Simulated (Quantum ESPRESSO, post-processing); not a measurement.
# KMgF3, cubic perovskite type, strained in the (001) plane, stepped through biaxial strain in the plane, part 6 of 6

What law, if any, do the results for KMgF3, cubic perovskite type, strained in the (001) plane follow against biaxial strain in the plane?

Quantum ESPRESSO 7.5; plane-wave DFT, PBE, GBRV ultrasoft pseudopotentials.

So far. Step 9 (Relaxing cell and ions, 3 %):  The last row is no step: it is a fresh SCF in the final cell with a new plane-wave basis, +0 meV from the row before.

## Step 12: Relaxing cell and ions, 4 %

Contents of m8.relax.in:

```
&control
  prefix = 'm8.relax'
  outdir = './out'
  pseudo_dir = './pseudo'
  nstep = 40
  forc_conv_thr = 0.001
  calculation = 'vc-relax'
/
&system
  ibrav = 0
  nat = 5
  ntyp = 3
  ecutwfc = 50
  ecutrho = 250
  occupations = 'fixed'
/
&electrons
  conv_thr = 1e-10
  mixing_beta = 0.6
  electron_maxstep = 120
/
&ions
/
&cell
  cell_dofree = 'z'
  press_conv_thr = 0.3
/
ATOMIC_SPECIES
  K   39.0983  k_pbe_v1.4.uspp.F.UPF
  F   18.9984  f_pbe_v1.4.uspp.F.UPF
  Mg  24.3050  mg_pbe_v1.4.uspp.F.UPF
CELL_PARAMETERS angstrom
  4.21563190360000 0.00000000000000 0.00000000000000
  0.00000000000000 4.21563190360000 0.00000000000000
  0.00000000000000 0.00000000000000 4.05349221500000
ATOMIC_POSITIONS crystal
  K   0.000000000000 0.000000000000 0.000000000000
  F   0.500000000000 0.500000000000 0.000000000000
  Mg  0.500000000000 0.500000000000 0.500000000000
  F   0.500000000000 0.000000000000 0.500000000000
  F   0.000000000000 0.500000000000 0.500000000000
K_POINTS automatic
  6 6 6 0 0 0
```

On the command line:

```
$ OMP_NUM_THREADS=1 mpirun -n 4 pw.x -nk 4 -in m8.relax.in > m8.relax.out
```

The log of the run:

```text
[banner, memory and clock lines left out]
Program PWSCF v.7.5 starts
[...]
Message from routine setup:
[...]
number of electrons       =        40.00
     number of Kohn-Sham states=           20
     kinetic-energy cutoff     =      50.0000  Ry
     charge density cutoff     =     250.0000  Ry
[...]
number of k points=    40
[...]
Dense  grid:    32423 G-vectors     FFT dimensions: (  45,  45,  40)
[...]
Starting wfcs are   25 randomized atomic wfcs
[...]
estimated scf accuracy    <       0.34222803 Ry
[...]
estimated scf accuracy    <       0.13067520 Ry
[...]
estimated scf accuracy    <       0.00321436 Ry
[...]
estimated scf accuracy    <       0.00075655 Ry
[...]
estimated scf accuracy    <       0.00018825 Ry
[...]
estimated scf accuracy    <       0.00002304 Ry
[...]
estimated scf accuracy    <       0.00000074 Ry
[...]
estimated scf accuracy    <       0.00000006 Ry
[...]
estimated scf accuracy    <          7.3E-10 Ry
[...]
estimated scf accuracy    <          2.5E-09 Ry
[...]
highest occupied level (ev):     1.6542
!    total energy              =    -328.89037756 Ry
     estimated scf accuracy    <          7.2E-12 Ry
[...]
one-electron contribution =    -195.61813702 Ry
     hartree contribution      =     112.63510956 Ry
     xc contribution           =     -54.34883123 Ry
     ewald contribution        =    -191.55851888 Ry
     convergence has been achieved in  11 iterations
[...]
Total force =     0.000000     Total SCF correction =     0.000000
[...]
estimated scf accuracy    <       0.00000444 Ry
[...]
estimated scf accuracy    <       0.00000092 Ry
[...]
estimated scf accuracy    <       0.00000014 Ry
[...]
estimated scf accuracy    <          7.3E-09 Ry
[...]
estimated scf accuracy    <          1.5E-09 Ry
[...]
estimated scf accuracy    <          3.4E-10 Ry
[...]
estimated scf accuracy    <          1.5E-10 Ry
[...]
highest occupied level (ev):     1.6913
!    total energy              =    -328.89073595 Ry
     estimated scf accuracy    <          1.4E-11 Ry
[...]
one-electron contribution =    -195.18690033 Ry
     hartree contribution      =     112.48223566 Ry
     xc contribution           =     -54.35521028 Ry
     ewald contribution        =    -191.83086100 Ry
     convergence has been achieved in   8 iterations
[...]
Total force =     0.000000     Total SCF correction =     0.000000
[...]
WARNING: bfgs curvature condition failed, Theta= 0.980
[...]
estimated scf accuracy    <       0.00000538 Ry
[...]
estimated scf accuracy    <       0.00000109 Ry
[...]
estimated scf accuracy    <       0.00000017 Ry
[...]
estimated scf accuracy    <          8.3E-09 Ry
[...]
estimated scf accuracy    <          2.0E-09 Ry
[...]
estimated scf accuracy    <          4.2E-10 Ry
[...]
estimated scf accuracy    <          2.6E-10 Ry
[...]
estimated scf accuracy    <          3.4E-11 Ry
[...]
highest occupied level (ev):     1.7325
!    total energy              =    -328.89104421 Ry
     estimated scf accuracy    <          1.2E-13 Ry
[...]
one-electron contribution =    -194.71379452 Ry
     hartree contribution      =     112.31542413 Ry
     xc contribution           =     -54.36238801 Ry
     ewald contribution        =    -192.13028582 Ry
     convergence has been achieved in   9 iterations
[...]
Total force =     0.000000     Total SCF correction =     0.000000
[...]
estimated scf accuracy    <       0.00001236 Ry
[...]
estimated scf accuracy    <       0.00000247 Ry
[...]
estimated scf accuracy    <       0.00000037 Ry
[...]
estimated scf accuracy    <       0.00000002 Ry
[...]
estimated scf accuracy    <          3.4E-09 Ry
[...]
estimated scf accuracy    <          8.4E-10 Ry
[...]
estimated scf accuracy    <          3.4E-10 Ry
[...]
estimated scf accuracy    <          2.8E-11 Ry
[...]
estimated scf accuracy    <          4.2E-12 Ry
[...]
highest occupied level (ev):     1.7952
!    total energy              =    -328.89132705 Ry
     estimated scf accuracy    <          6.3E-13 Ry
[...]
one-electron contribution =    -194.00657143 Ry
     hartree contribution      =     112.06777205 Ry
     xc contribution           =     -54.37344274 Ry
     ewald contribution        =    -192.57908494 Ry
     convergence has been achieved in  10 iterations
[...]
Total force =     0.000000     Total SCF correction =     0.000000
[...]
estimated scf accuracy    <       0.00000732 Ry
[...]
estimated scf accuracy    <       0.00000145 Ry
[...]
estimated scf accuracy    <       0.00000023 Ry
[...]
estimated scf accuracy    <       0.00000001 Ry
[...]
estimated scf accuracy    <          2.3E-09 Ry
[...]
estimated scf accuracy    <          5.4E-10 Ry
[...]
estimated scf accuracy    <          2.6E-10 Ry
[...]
estimated scf accuracy    <          2.8E-11 Ry
[...]
highest occupied level (ev):     1.8439
!    total energy              =    -328.89138815 Ry
     estimated scf accuracy    <          3.5E-13 Ry
[...]
one-electron contribution =    -193.46751496 Ry
     hartree contribution      =     111.88043531 Ry
     xc contribution           =     -54.38214341 Ry
     ewald contribution        =    -192.92216509 Ry
     convergence has been achieved in   9 iterations
[...]
Total force =     0.000000     Total SCF correction =     0.000000
[...]
estimated scf accuracy    <       0.00000003 Ry
[...]
estimated scf accuracy    <          6.1E-09 Ry
[...]
estimated scf accuracy    <          9.0E-10 Ry
[...]
estimated scf accuracy    <          5.0E-11 Ry
[...]
estimated scf accuracy    <          8.6E-12 Ry
[...]
estimated scf accuracy    <          1.9E-12 Ry
[...]
highest occupied level (ev):     1.8406
!    total energy              =    -328.89138846 Ry
     estimated scf accuracy    <          6.1E-13 Ry
[...]
one-electron contribution =    -193.50392991 Ry
     hartree contribution      =     111.89305322 Ry
     xc contribution           =     -54.38154877 Ry
     ewald contribution        =    -192.89896301 Ry
     convergence has been achieved in   7 iterations
[...]
Total force =     0.000000     Total SCF correction =     0.000000
[...]
number of electrons       =        40.00
     number of Kohn-Sham states=           20
     kinetic-energy cutoff     =      50.0000  Ry
     charge density cutoff     =     250.0000  Ry
[...]
number of k points=    40
[...]
Dense  grid:    31725 G-vectors     FFT dimensions: (  45,  45,  40)
[...]
Starting wfcs are   25 randomized atomic wfcs
[...]
estimated scf accuracy    <       0.31337314 Ry
[...]
estimated scf accuracy    <       0.08882909 Ry
[...]
estimated scf accuracy    <       0.00262450 Ry
[...]
estimated scf accuracy    <       0.00028646 Ry
[...]
estimated scf accuracy    <       0.00000634 Ry
[...]
estimated scf accuracy    <       0.00000078 Ry
[...]
estimated scf accuracy    <       0.00000023 Ry
[...]
estimated scf accuracy    <          5.8E-09 Ry
[...]
estimated scf accuracy    <          3.2E-10 Ry
[...]
estimated scf accuracy    <          1.6E-11 Ry
[...]
estimated scf accuracy    <          2.1E-12 Ry
[...]
```

The job ended after 82 s (4 MPI ranks of Arm Neoverse V1, shared host; peak memory 0.46 GiB).

The steps of the relaxation:

```csv
step,energy less that of the first step (eV),largest force (eV/Å),volume (Å³)
1,0.0000,0.0000,72.04
2,-0.0049,0.0000,71.71
3,-0.0091,0.0000,71.36
4,-0.0129,0.0000,70.82
5,-0.0138,0.0000,70.41
6,-0.0138,0.0000,70.44
7,-0.0134,0.0000,70.44
```

```csv
"conventional cell, symmetrised",before,after,change
a (Å),4.216,4.216,+0.0 %
b (Å),4.216,4.216,+0.0 %
c (Å),4.053,3.964,-2.2 %
volume (Å³/atom),14.41,14.09,-2.2 %
```

The relaxed structure:

```xyz
5
Lattice="4.2156 0.0000 0.0000 0.0000 4.2156 0.0000 0.0000 0.0000 3.9636" Properties=species:S:1:pos:R:3 pbc="T T T"
K     0.0000    0.0000    0.0000
F     2.1078    2.1078    0.0000
Mg    2.1078    2.1078    1.9818
F     2.1078    0.0000    1.9818
F     0.0000    2.1078    1.9818
```

 The last row is no step: it is a fresh SCF in the final cell with a new plane-wave basis, +0 meV from the row before.

Read from the output:

| Item | Value |
| --- | --- |
| free energy | -4474.7950 eV |
| valence top, on the run's zero | 1.841 eV |

## Step 13: SCF with pw.x, 4 %

Contents of m8.scf.in:

```
&control
  prefix = 'm8.scf'
  outdir = './out'
  pseudo_dir = './pseudo'
  calculation = 'scf'
  tprnfor = .true.
/
&system
  ibrav = 0
  nat = 5
  ntyp = 3
  ecutwfc = 40
  ecutrho = 200
  occupations = 'fixed'
  nbnd = 24
/
&electrons
  conv_thr = 1e-09
  mixing_beta = 0.6
  electron_maxstep = 120
/
ATOMIC_SPECIES
  K   39.0983  k_pbe_v1.4.uspp.F.UPF
  F   18.9984  f_pbe_v1.4.uspp.F.UPF
  Mg  24.3050  mg_pbe_v1.4.uspp.F.UPF
CELL_PARAMETERS angstrom
  4.21563190400000 0.00000000000000 0.00000000000000
  0.00000000000000 4.21563190400000 0.00000000000000
  0.00000000000000 0.00000000000000 3.96355719200000
ATOMIC_POSITIONS crystal
  K   0.000000000000 0.000000000000 0.000000000000
  F   0.500000000000 0.500000000000 0.000000000000
  Mg  0.500000000000 0.500000000000 0.500000000000
  F   0.500000000000 0.000000000000 0.500000000000
  F   0.000000000000 0.500000000000 0.500000000000
K_POINTS automatic
  6 6 6 0 0 0
```

On the command line:

```
$ OMP_NUM_THREADS=1 mpirun -n 4 pw.x -nk 4 -in m8.scf.in > m8.scf.out
```

The log of the run:

```text
[banner, memory and clock lines left out]
Program PWSCF v.7.5 starts
[...]
Message from routine setup:
[...]
number of electrons       =        40.00
     number of Kohn-Sham states=           24
     kinetic-energy cutoff     =      40.0000  Ry
     charge density cutoff     =     200.0000  Ry
[...]
number of k points=    40
[...]
Dense  grid:    22701 G-vectors     FFT dimensions: (  36,  36,  36)
[...]
Starting wfcs are   25 randomized atomic wfcs
[...]
estimated scf accuracy    <       0.32210695 Ry
[...]
estimated scf accuracy    <       0.10962900 Ry
[...]
estimated scf accuracy    <       0.00362029 Ry
[...]
estimated scf accuracy    <       0.00024701 Ry
[...]
estimated scf accuracy    <       0.00004495 Ry
[...]
estimated scf accuracy    <       0.00000267 Ry
[...]
estimated scf accuracy    <       0.00000102 Ry
[...]
estimated scf accuracy    <       0.00000002 Ry
[...]
highest occupied, lowest unoccupied level (ev):     1.8410    8.3906
!    total energy              =    -328.88827371 Ry
     estimated scf accuracy    <          1.8E-10 Ry
[...]
one-electron contribution =    -193.49919594 Ry
     hartree contribution      =     111.89078944 Ry
     xc contribution           =     -54.38090422 Ry
     ewald contribution        =    -192.89896299 Ry
     convergence has been achieved in   9 iterations
[...]
Total force =     0.000000     Total SCF correction =     0.000000
[...]
```

Wall time 10 s (4 MPI ranks); peak memory 0.37 GiB.

Read from the output:

```
free energy                          : -4474.7529 eV
conduction bottom, on the run's zero : 8.391 eV
gap by band count                    : 6.550 eV
```

## Step 14: Complex bands with pwcond.x, 4 %

Contents of m8.cbs.in:

```
&inputcond
  outdir = './out'
  prefixl = 'm8.scf'
  band_file = 'm8.cbs'
  ikind = 0
  ewind = 4.0
  epsproj = 1e-05
  nz1 = 7
  energy0 = 9.45
  denergy = -0.15
/
3
  0.00000000 0.00000000 1.00000000
  0.50000000 0.00000000 1.00000000
  0.50000000 0.50000000 1.00000000
71
```

On the command line:

```
$ OMP_NUM_THREADS=1 mpirun -n 4 pwcond.x -in m8.cbs.in > m8.cbs.out
```

The log of the run:

```text
[banner, memory and clock lines left out]
Program PWCOND v.7.5 starts
[citation notice left out]

[...]
./out/m8.scf.save/

     IMPORTANT: XC functional enforced from input :
     Exchange-correlation= PBE
                           (   1   4   3   4   0   0   0)
     Any further DFT definition will be discarded
     Please, verify this is what you really want

     Reading collected, re-writing distributed wavefunctions

===== INPUT FILE containing the left lead =====

     GEOMETRY:

     lattice parameter (alat)  =       7.9664  a.u.
[...]
---  E-Ef =   -0.9000000  k =    0.5000000   0.5000000
---  ie =         70  ik =          3
 Nchannels of the left tip =            0
 Right moving states:
   k1(2pi/a)   k2(2pi/a)   E-Ef (eV)
 Left moving states:
   k1(2pi/a)   k2(2pi/a)   E-Ef (eV)

---  E-Ef =   -1.0500000  k =    0.5000000   0.5000000
---  ie =         71  ik =          3
 Nchannels of the left tip =            2
 Right moving states:
   k1(2pi/a)   k2(2pi/a)   E-Ef (eV)
  -0.0405721   0.0000000  -1.0500000
  -0.0405721   0.0000000  -1.0500000
 Left moving states:
   k1(2pi/a)   k2(2pi/a)   E-Ef (eV)
   0.0405722   0.0000000  -1.0500000
   0.0405722   0.0000000  -1.0500000

[...]
```

Wall time 2.9 min (4 MPI ranks); peak memory 0.33 GiB.

K across = (0, 0) in the cell's reciprocal vectors; values within 0.0025 1/Å of each other count once, columns are sorted by size at each energy, a dash where no further value was kept. Table of Im kz of the slowest decaying states by energy, zero at the highest filled level of the SCF mesh:

```csv
energy (eV),decay 1 (Å⁻¹),decay 2 (Å⁻¹),decay 3 (Å⁻¹)
-1.050,0.18,0.529,0.765
-0.450,0.191,0.312,0.864
0.000,0.272,0.504,0.515
0.450,0.395,0.644,0.66
1.050,0.477,0.732,0.774
1.500,0.511,0.771,0.83
1.950,0.53,0.796,0.872
2.550,0.54,0.816,0.901
3.000,0.536,0.823,0.889
3.450,0.525,0.824,0.875
4.050,0.497,0.82,0.85
4.500,0.467,0.811,0.829
4.950,0.426,0.8,0.805
5.550,0.35,0.769,0.778
6.000,0.267,0.737,0.757
6.450,0.117,0.703,0.733
7.050,0.651,0.693,0.907
7.500,0.605,0.656,0.889
7.950,0.553,0.613,0.869
8.550,0.469,0.54,0.839
9.000,0.387,0.468,0.814
```

## Step 15: The series side by side

The series in one table, energies over the lowest:

```csv
biaxial strain in the plane,energy (eV),gap on the mesh (eV),peak of the slowest decay at Γ (1/Å),energy of that peak over the valence top (eV),"peak of the slowest decay at (1/2, 0) (1/Å)"
-4 %,0.1045,7.287,0.542,2.85,-
-3 %,0.0567,7.208,0.543,2.85,-
-2 %,0.0243,7.125,0.543,2.85,-
-1 %,0.0057,7.038,0.543,2.85,-
0 %,0.0000,6.948,0.542,2.7,-
1 %,0.0050,6.847,0.542,2.7,-
2 %,0.0208,6.748,0.542,2.7,-
3 %,0.0453,6.649,0.541,2.55,-
4 %,0.0787,6.55,0.54,2.55,0.866
```

## Step 16: A check by hand

Within ±2 % E = 56.8 eV × ε². With E = V M ε² for equal strain along both axes, M = 56.8/66.60 Å³ × 160.2 = 137 GPa.

## Step 17: Results

```
gap on the mesh, at -4 % and at 4 %                          : 7.29, 6.55 eV
peak of the slowest decay at Γ, at -4 % and at 4 %           : 0.54, 0.54 1/Å
energy of that peak over the valence top, at -4 % and at 4 % : 2.85, 2.55 eV
biaxial modulus, with c free                                 : 137 GPa
```

In words: The series holds 9 members; biaxial modulus, with c free: 137 GPa (PBE, GBRV ultrasoft). From -4 % to 4 % the gap on the mesh falls from 7.29 to 6.55 eV. From -4 % to 4 % the peak of the slowest decay at Γ stays within 0.003 1/Å. From -4 % to 4 % the energy of that peak over the valence top falls from 2.85 to 2.55 eV. Atoms keep their symmetric sites, so polar or tilted distortions are left out; semilocal gaps and decay constants are too small; no spin-orbit coupling; three points across.

[Logs are printed without paths, hosts, clocks, repeated set-up lines and the standing remarks that a program may print on its own settings, such as how far it seeks lower states.]

[Hosts, paths, dates, database ids (printed as entryN), source tags and the programs' standing remarks are cut or masked in the printed files.]

[Maps of the electrostatic potential energy from the unnamed code leave out the sawtooth potential of an applied field or a dipole correction, so their vacuum need not be flat; planar profiles and work functions include it.]
